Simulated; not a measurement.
# Calculated records

Some values are withheld and marked by numbers in brackets.

```
Stack of 1T-ZrSSe under alpha-Ga2S3 ferroelectric layer, upper layer turned by 1
1.0
     3.63889    0.00000    0.00000
    -1.81944    3.15137    0.00000
     0.00000    0.00000   30.51802
Se Zr S Ga
1 1 4 2
Direct
  0.66667 0.33333 0.29491
  0.00000 0.00000 0.34973
  0.33333 0.66667 0.39655
  0.33333 0.66667 0.51156
  0.00000 0.00000 0.61788
  0.33333 0.66667 0.70509
  0.00000 0.00000 0.54564
  0.66667 0.33333 0.66791
# method: plane-wave DFT, PBE-D3(BJ), built-in PAW (and 1 further level or step)
# program: unnamed code
# settings of one run: cutoff 420 eV, 18×18×1 k-mesh, smearing width 0.02585 eV, 2 layers, PAW set soft 2
# cost: 4 runs, 4.8 min in all on 4 threads of Arm Neoverse V1, shared host (the runs of this entry)
# notes: The program’s warnings: xc potential rough in thin density. Semilocal functionals give gaps that are too small, and excitons are not included. Spin-orbit coupling is left out.
# gap without field: 0.373 eV
# ionisation energy, upper face: 6.86 eV
# electron affinity, upper face: 6.49 eV
# step between the vacuum levels: [1]
# equivalent conductor thickness, atoms held: 12.9 Å
```

**Question.** What are the withheld values?

[1] step between the vacuum levels (1T-ZrSSe under alpha-Ga2S3 ferroelectric layer, AA'): 1.25 eV. The two faces differ: the vacuum level above lies 1.25 eV higher than the one below.

[Logs are printed without paths, hosts, clocks, repeated set-up lines and the standing remarks that a program may print on its own settings, such as how far it seeks lower states.]

[Hosts, paths, dates, database ids (printed as entryN), source tags and the programs' standing remarks are cut or masked in the printed files.]

[Maps of the electrostatic potential energy from the program leave out the sawtooth potential of an applied field or a dipole correction, so their vacuum need not be flat; planar profiles and work functions include it.]
